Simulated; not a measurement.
# Rh(100) / 1 layer LiF / Rh(100) under bias, part 2 of 2

How much leaks through the barrier in Rh(100) / 1 layer LiF / Rh(100)?

unnamed code; plane-wave DFT, PBE+D3(BJ), PAW files; relaxation of a short slab with its lowest layers held; PAW set soft_1 (the session's first sound run).

So far. Step 2 (Relaxation of a short slab): The largest force component on a free atom ends at 0.0079 eV/Å, under the tolerance of 0.03, after 7 steps.

### 3. Current against voltage

Bulk layers are now laid under and over the relaxed middle, so that the leads repeat exactly. The density is solved on a 7×7 mesh with one point along the slab's normal, since vacuum closes the cell; the transmission takes a finer 20×20 mesh, because tunnelling weighs small parts of the zone. The current is taken at 300 K, and the energy step of 0.036 eV resolves that Fermi function; the density is filled with the wider smearing of 0.1 eV, which the coarser mesh needs. The outer part of each lead acts as a reservoir.

This step: plane-wave DFT, PBE, PAW files; density and current solved under bias between two reservoirs (Landauer), middle relaxed in a short slab, bulk layers laid on; PAW set soft_1.

System of this step: Rh(100) / 1 layer LiF / Rh(100). The cell holds 27 atoms: 25 Rh, 1 F and 1 Li. Cell: a = 2.689 Å, b = 2.689 Å, c = 62.746 Å, α = 90.0°, β = 90.0°, γ = 90.0°. It derives from LiF and Rh. Regions: left lead, 13 atoms (13 Rh); barrier, 2 atoms (1 F and 1 Li); right lead, 12 atoms (12 Rh). Vacuum lies along c.

The input, input.yaml:

```yaml
crystal:
  lattice:
    - [2.6891977995, 0.0, 0.0]
    - [0.0, 2.6891977995, 0.0]
    - [0.0, 0.0, 62.7462683024]
  atoms:
    - { symbol: Rh, position: [0.0, 0.0, 0.1115604193] }
    - { symbol: Rh, position: [0.5, 0.5, 0.1418658072] }
    - { symbol: Rh, position: [0.0, 0.0, 0.1721711951] }
    - { symbol: Rh, position: [0.5, 0.5, 0.202476583] }
    - { symbol: Rh, position: [0.0, 0.0, 0.2327819709] }
    - { symbol: Rh, position: [0.5, 0.5, 0.2630873588] }
    - { symbol: Rh, position: [0.0, 0.0, 0.2933927467] }
    - { symbol: Rh, position: [0.5, 0.5, 0.3236981346] }
    - { symbol: Rh, position: [0.0, 0.0, 0.3540035225] }
    - { symbol: Rh, position: [0.5, 0.5, 0.3843089104] }
    - { symbol: Rh, position: [0.0, 0.0, 0.4146142982] }
    - { symbol: Rh, position: [0.5, 0.5, 0.4449241715] }
    - { symbol: Rh, position: [0.0, 0.0, 0.4743970253] }
    - { symbol: F, position: [0.0, 0.0, 0.5152794244] }
    - { symbol: Li, position: [0.5, 0.5, 0.5149560208] }
    - { symbol: Rh, position: [0.0, 0.0, 0.5559358324] }
    - { symbol: Rh, position: [0.5, 0.5, 0.5853857018] }
    - { symbol: Rh, position: [0.0, 0.0, 0.6156910896] }
    - { symbol: Rh, position: [0.5, 0.5, 0.6459964775] }
    - { symbol: Rh, position: [0.0, 0.0, 0.6763018654] }
    - { symbol: Rh, position: [0.5, 0.5, 0.7066072533] }
    - { symbol: Rh, position: [0.0, 0.0, 0.7369126412] }
    - { symbol: Rh, position: [0.5, 0.5, 0.7672180291] }
    - { symbol: Rh, position: [0.0, 0.0, 0.797523417] }
    - { symbol: Rh, position: [0.5, 0.5, 0.8278288049] }
    - { symbol: Rh, position: [0.0, 0.0, 0.8581341928] }
    - { symbol: Rh, position: [0.5, 0.5, 0.8884395807] }
kpoints:
  mp_grid: { grid: [7, 7, 1] }
hamiltonian:
  xc: pbe
  pseudopotentials: { kind: paw, paw: { folder: soft_1 } }
scf:
  occupations: { method: fermi_dirac, width: 0.1 }
  max_iter: 80
output:
  current_voltage:
    leads: [[4, 6], [21, 23]]
    bias: [0.25, 0.5, 1.0]
    kmesh: [20, 20]
    de: 0.036
    electrode_ends: [12, 15]
  write_potential: true
  write_density: true
  volumetric_format: npy
  elf: true
```

Started as:

```bash
$ dft run input.yaml --threads 4 --pin off --max-ram 15360MiB --backend cpu --events-out ev --progress --plain --runs-dir out
```

Numbers of over 12 decimals in the logs are rounded to 6 here.

The log of the run:

```text
[...]
Crystal: 27 atoms, lattice volume = 453.768 Å³
Basis set: ecut = 420 eV, 8981 PW (Γ)
Bands: 261, of which v1, the nominal top of the filled ones, is band 218 counted from 1 (217 counted from 0)
Symmetry: 8 space group operations
[...]
k-points: 10 of 49
[...]
SCF iter   1: F=—  HF=-161099.169106 eV  |F-HF|=—  |Δ(HF+E_count)|=         —  Δρ=1.00e-1  dr2=1.63e2  ethr=3.10e-3  ⟨swp⟩=6.4  Hψ=8953  notcnv=0  defer=60
[...]
SCF iter  11: F=-161086.048181 eV  HF=-161086.048181 eV  |F-HF|=1.92e-9  |Δ(HF+E_count)|=   1.90e-7  Δρ=3.31e-6  dr2=9.33e-8  ethr=2.30e-11  ⟨swp⟩=10.6  Hψ=11516  notcnv=0
SCF 1 converged in 11 iterations: F = -161086.048181 eV  dr2 = 9.33e-8
[...]
bias +0 V, iteration  1: dr2 3.41e-2 eV, mean Fermi level 16.1401 eV
bias +0 V, iteration  2: dr2 5.43e-3 eV, mean Fermi level 16.1445 eV
bias +0 V, iteration  3: dr2 1.10e-4 eV, mean Fermi level 16.1422 eV
bias +0 V, iteration  4: dr2 8.85e-6 eV, mean Fermi level 16.1431 eV
bias +0 V, iteration  5: dr2 2.57e-6 eV, mean Fermi level 16.1438 eV
bias +0 V, iteration  6: dr2 1.78e-7 eV, mean Fermi level 16.1440 eV
bias +0 V, iteration  7: dr2 5.02e-8 eV, mean Fermi level 16.1441 eV
bias +0.25 V, iteration  1: dr2 2.62e2 eV, mean Fermi level 16.1353 eV
bias +0.25 V, iteration  2: dr2 3.81e1 eV, mean Fermi level 16.1426 eV
bias +0.25 V, iteration  3: dr2 3.64e-1 eV, mean Fermi level 16.1408 eV
bias +0.25 V, iteration  4: dr2 2.12e-3 eV, mean Fermi level 16.1418 eV
bias +0.25 V, iteration  5: dr2 1.25e-4 eV, mean Fermi level 16.1417 eV
bias +0.25 V, iteration  6: dr2 9.48e-5 eV, mean Fermi level 16.1414 eV
bias +0.25 V, iteration  7: dr2 7.37e-6 eV, mean Fermi level 16.1416 eV
bias +0.25 V, iteration  8: dr2 1.17e-6 eV, mean Fermi level 16.1416 eV
bias +0.25 V, iteration  9: dr2 2.49e-7 eV, mean Fermi level 16.1416 eV
bias +0.25 V, iteration 10: dr2 9.47e-9 eV, mean Fermi level 16.1416 eV
bias +0.5 V, iteration  1: dr2 4.20e-2 eV, mean Fermi level 16.1395 eV
bias +0.5 V, iteration  2: dr2 4.10e-3 eV, mean Fermi level 16.1399 eV
bias +0.5 V, iteration  3: dr2 7.76e-5 eV, mean Fermi level 16.1398 eV
bias +0.5 V, iteration  4: dr2 1.57e-5 eV, mean Fermi level 16.1396 eV
bias +0.5 V, iteration  5: dr2 1.60e-5 eV, mean Fermi level 16.1394 eV
bias +0.5 V, iteration  6: dr2 1.62e-6 eV, mean Fermi level 16.1395 eV
bias +0.5 V, iteration  7: dr2 8.73e-8 eV, mean Fermi level 16.1396 eV
bias +1 V, iteration  1: dr2 9.63e-1 eV, mean Fermi level 16.1356 eV
bias +1 V, iteration  2: dr2 1.35e-1 eV, mean Fermi level 16.1386 eV
bias +1 V, iteration  3: dr2 5.07e-3 eV, mean Fermi level 16.1381 eV
bias +1 V, iteration  4: dr2 1.57e-3 eV, mean Fermi level 16.1380 eV
bias +1 V, iteration  5: dr2 1.07e-3 eV, mean Fermi level 16.1356 eV
bias +1 V, iteration  6: dr2 2.21e-5 eV, mean Fermi level 16.1371 eV
bias +1 V, iteration  7: dr2 8.23e-6 eV, mean Fermi level 16.1373 eV
bias +1 V, iteration  8: dr2 1.35e-6 eV, mean Fermi level 16.1373 eV
bias +1 V, iteration  9: dr2 1.88e-7 eV, mean Fermi level 16.1373 eV
bias +1 V, iteration 10: dr2 3.11e-8 eV, mean Fermi level 16.1373 eV
transmission: 304 of 3036 steps passed
transmission: 612 of 3036 steps passed
[...]
transmission: 3102 of 3102 steps passed
[...]
SCF converged after 11 iterations
Free energy (F): -161086.048181 eV
[...]
Internal energy: -161084.998791 eV  (E = F + TS)
E sigma→0 (E₀):  -161085.523486 eV
Entropy (-TS):   -1.049389 eV (-38.866 meV/atom)
Fermi energy:    16.139019 eV
[...]
--- Band table (eV; the first three rows and the last of 10) ---
  k-point 0: bands = [... 214 lower, 15.7837, 15.8115, 15.8115, 15.8796, 15.9757, 16.0871, 16.0877, 16.1406, ... 39 higher]
  k-point 1: bands = [... 214 lower, 15.4654, 15.4819, 15.5291, 15.5882, 15.6064, 15.6455, 15.7348, 15.7535, ... 39 higher]
  k-point 2: bands = [... 214 lower, 15.6549, 15.6685, 15.6735, 15.7269, 15.7559, 15.7695, 15.8165, 15.8520, ... 39 higher]
  k-point 9: bands = [... 214 lower, 16.8026, 16.8033, 16.8062, 16.8066, 16.8091, 16.8114, 16.8179, 16.8254, ... 39 higher]
--- Current–voltage curve ---
  leads      : [4, 6] from 7.00 to 27.92 and [21, 23] from 36.73 to 55.75 Å, reservoirs outside 20.31 and 43.65
  electrodes : end at 29.77 and 34.88 Å
  density    : 278 bands, filled at a thermal energy of 1.000e-1 eV; current at 300 K
  bias (V)   current (A)   every other point   every other energy   edges, levels   drop (V)   electrons moved   misfit (meV)   iterations
        +0      0.0000e0            0.0000e0             0.0000e0        0.0000e0     +0.000            0.00e0           21.7   7
     +0.25     7.0373e-6           7.2147e-6            7.0278e-6       5.7433e-8     +0.213           2.63e-3           24.6   10
      +0.5     1.2945e-5           1.2717e-5            1.2935e-5       1.5088e-7     +0.429           5.16e-3           27.1   7
        +1     1.8930e-5           1.7869e-5            1.8925e-5       1.2830e-7     +0.876           1.07e-2           39.8   10
  At 0 V the conductance is 3.0532e-5 S, 4.2219e14 S/m².
```

The job ended after 24 min (4 threads of Arm Neoverse V2, shared host; peak memory 3.4 GiB; 57 min of CPU time).

This run has no spin polarisation although its electron count is odd.

This step gave:

```yaml
free_energy: -161086.0482 eV
energy_at_zero_smearing: -161085.5235 eV
fermi_energy: 16.14 eV
conductance_at_0_v: 4.22e14 S/m²
conductance_at_0_v_per_cell: 0.3941 G₀
current_at_0p25_v: 7.04e-6 A
voltage_drop_at_0p25_v: 0.2132 V
current_at_0p5_v: 1.29e-5 A
voltage_drop_at_0p5_v: 0.4288 V
current_at_1_v: 1.89e-5 A
voltage_drop_at_1_v: 0.8759 V
cell_area: 7.232 Å²
i_v_at_the_lowest_positive_bias_per_cell: 0.3633 G₀
```

Cell area 7.232 Å². Table of current through one cell, I by bias:

```
bias (V)  current through one cell, I (μA)
   0.000                                 0
   0.250                              7.04
   0.500                              12.9
   1.000                              18.9
```

Curves for up to five of the biases; the window between the two Fermi levels is ±V/2. Transmission per spin, zone mean against energy, zero at the mean Fermi level; read off at these points:

```
energy (eV)    0 V  0.25 V  0.5 V    1 V
     -0.792      -       -      -  0.190
     -0.684      -       -      -  0.216
     -0.576      -       -      -  0.220
     -0.468      -       -  0.280  0.231
     -0.324      -   0.367  0.327  0.249
     -0.216  0.429   0.360  0.354  0.286
     -0.108  0.409   0.373  0.350  0.315
     -0.072  0.410   0.377  0.339  0.309
      0.000  0.400   0.374  0.344  0.297
      0.108  0.382   0.352  0.332  0.251
      0.180  0.368   0.365  0.306  0.235
      0.216  0.350   0.337  0.300  0.209
      0.324      -   0.298  0.242  0.181
      0.468      -       -  0.183  0.176
      0.576      -       -      -  0.166
      0.684      -       -      -  0.160
      0.792      -       -      -  0.140
```

Table of open channels of the leads at 0 V, zone mean by energy, zero at the Fermi level:

```
energy (eV)  channels left  channels right
     -0.288           2.13            2.13
     -0.252           2.12            2.12
     -0.216            2.1             2.1
     -0.180            2.2             2.2
     -0.144           2.15            2.15
     -0.108           2.12            2.12
     -0.072           2.16            2.14
     -0.036           2.14            2.14
      0.000           2.21            2.19
      0.036           2.24            2.23
      0.072           2.28            2.28
      0.108           2.33             2.3
      0.144           2.38            2.35
      0.180           2.45            2.45
      0.216           2.44            2.44
      0.252           2.46            2.46
      0.288           2.47            2.47
```

The Hartree potential energy less that at 0 V, planar mean by z:

```
z (Å)  0.25 V (eV)  0.5 V (eV)  1 V (eV)
  0.0     -0.00258    -0.00295  -0.00427
  2.5       0.0544       0.111     0.227
  5.0        0.109       0.220     0.445
  7.5        0.122       0.245     0.492
 10.0        0.120       0.242     0.488
 12.5        0.119       0.238     0.483
 15.0        0.114       0.230     0.468
 17.5        0.106       0.216     0.441
 20.0        0.105       0.211     0.432
 22.5        0.103       0.207     0.423
 25.0       0.0963       0.194     0.396
 27.5       0.0921       0.182     0.373
 30.0       0.0960       0.188     0.361
 32.5      -0.0107     -0.0252   -0.0592
 35.0       -0.107      -0.217    -0.444
 37.5       -0.103      -0.208    -0.419
 40.0       -0.108      -0.216    -0.437
 42.5       -0.112      -0.226    -0.455
 45.0       -0.110      -0.220    -0.453
 47.5       -0.114      -0.230    -0.471
 50.0       -0.122      -0.245    -0.493
 52.5       -0.125      -0.250    -0.500
 55.0       -0.127      -0.254    -0.506
 57.5       -0.118      -0.234    -0.470
 60.0      -0.0652      -0.128    -0.258
 62.5     -0.00820     -0.0142   -0.0270
```

ELF in the ca plane at fractional y = 0.000, with atoms of Rh and F within 0.2 Å of it. It is the smooth field of the valence electrons, not physical close to the nuclei.

Values, 5 rows by 16 columns, each cell a mean:
```
0.26 0.21 0.46 0.59 0.22 0.22 0.58 0.49 0.35 0.75 0.30 0.54 0.54 0.21 0.23 0.62
0.25 0.25 0.27 0.30 0.25 0.25 0.29 0.28 0.16 0.48 0.14 0.30 0.28 0.25 0.25 0.31
0.27 0.27 0.26 0.25 0.27 0.26 0.24 0.26 0.08 0.12 0.09 0.26 0.24 0.26 0.27 0.25
0.24 0.24 0.32 0.39 0.24 0.24 0.39 0.34 0.23 0.68 0.20 0.38 0.37 0.24 0.24 0.41
0.27 0.20 0.52 0.65 0.22 0.22 0.63 0.53 0.38 0.69 0.33 0.59 0.59 0.21 0.24 0.68
```
Columns run along c (16.0 Å, from fractional 0.37 to 0.62 of the cell), rows up along a (2.7 Å). Atoms in or near the plane, at fractional coordinates: Rh at (0.41, 0.00), Rh at (0.47, 0.00), F at (0.52, 0.00), Rh at (0.56, 0.00), Rh at (0.62, 0.00).

Valence density in the ca plane at fractional y = 0.000, with atoms of Rh and F within 0.2 Å of it. It is the smooth field of the valence electrons, not physical close to the nuclei.

Ten even steps from '0' (0 e/Å³) to '9' (14 e/Å³), each cell a mean:
```
00000015862000000377300015510003773000000268
00000002320000000133100001100001331000000023
00000000000000000000000000000000000000000000
00000000000000000000000000000000000000000000
00000000000000000000000000000000000000000000
00000001110000000011000000000000110000000012
00000013641000000255200013310002552000000146
10000016972000000498400027720004894000000279
```
Columns run along c (16.0 Å, from fractional 0.37 to 0.62 of the cell), rows up along a (2.7 Å). Atoms in or near the plane, at fractional coordinates: Rh at (0.41, 0.00), Rh at (0.47, 0.00), F at (0.52, 0.00), Rh at (0.56, 0.00), Rh at (0.62, 0.00).

Electrostatic potential energy in the ca plane at fractional y = 0.000, with atoms of Rh and F within 0.2 Å of it. With pseudopotentials it is smooth inside the atoms' cores, unlike the true potential.

Ten even steps from '0' (-62 eV) to '9' (19 eV), each cell a mean:
```
79999951014899997200379974479973003799998410
89999974347999998533689997799986335899999743
99999998779999999877899999999998778999999977
99999999999999999999999999999999999999999999
99999999889999999988999999999999889999999988
99999986458999999755799998899997557999999854
79999962125999998311489985589984114799998521
69999951003899997200279963369972002799998400
```
Columns run along c (16.0 Å, from fractional 0.37 to 0.62 of the cell; values clipped at the 3rd and 97th percentile), rows up along a (2.7 Å). Atoms in or near the plane, at fractional coordinates: Rh at (0.41, 0.00), Rh at (0.47, 0.00), F at (0.52, 0.00), Rh at (0.56, 0.00), Rh at (0.62, 0.00).

The biased cycles converged, and the potential of a lead differs from one period to the next by at most 40 meV, within some hundredths of an eV as wanted.

By hand: at 1 V the transmission averages 0.246 per spin between −V/2 and V/2, so I ≈ G0 T V = 7.748×10⁻⁵ S × 0.246 × 1 V = 1.9e-5 A, against 1.9e-5 A from the program's sum.

### 4. Differences of the sweep

This step: plane-wave DFT, PBE, PAW files; density and current solved under bias between two reservoirs (Landauer), differences of the sweep; PAW set soft_1.

The dI/dV by differences by bias:

```
bias (V)  dI/dV by differences (G0 a cell)
   0.125                             0.363
   0.375                             0.305
   0.750                             0.155
```

### 5. Outcome

```json
{
  "conductance at 0 V": "4.2e14 S/m²",
  "current density at 0.25 V": "9.73e13 A/m²",
  "current density at 0.5 V": "1.79e14 A/m²",
  "current density at 1 V": "2.62e14 A/m²",
  "voltage drop at 1 V": "0.876 V"
}
```

What this shows: The junction passes 2.6e14 A/m² at 1 V and has a conductance of 4.2e14 S/m² at 0 V. With 0.39 G0 per surface cell the junction lies between tunnelling and contact. 87.6 % of the bias falls between the cuts in the two leads at 1 V, the rest at the reservoirs. I/V changes by a factor of 0.67 from 0.25 to 1 V: the curve is sublinear. On every other k-point the current differs by up to 5.6 % (at 1 V), a sign, though no proof, that the mesh serves. So thin a layer is no tunnel barrier yet. The LiF is strained by -5.5 % in plane.

[Logs are printed without paths, hosts, clocks, repeated set-up lines and the standing remarks that a program may print on its own settings, such as how far it seeks lower states.]

[Hosts, paths, dates, database ids (printed as entryN), source tags and the programs' standing remarks are cut or masked in the printed files.]
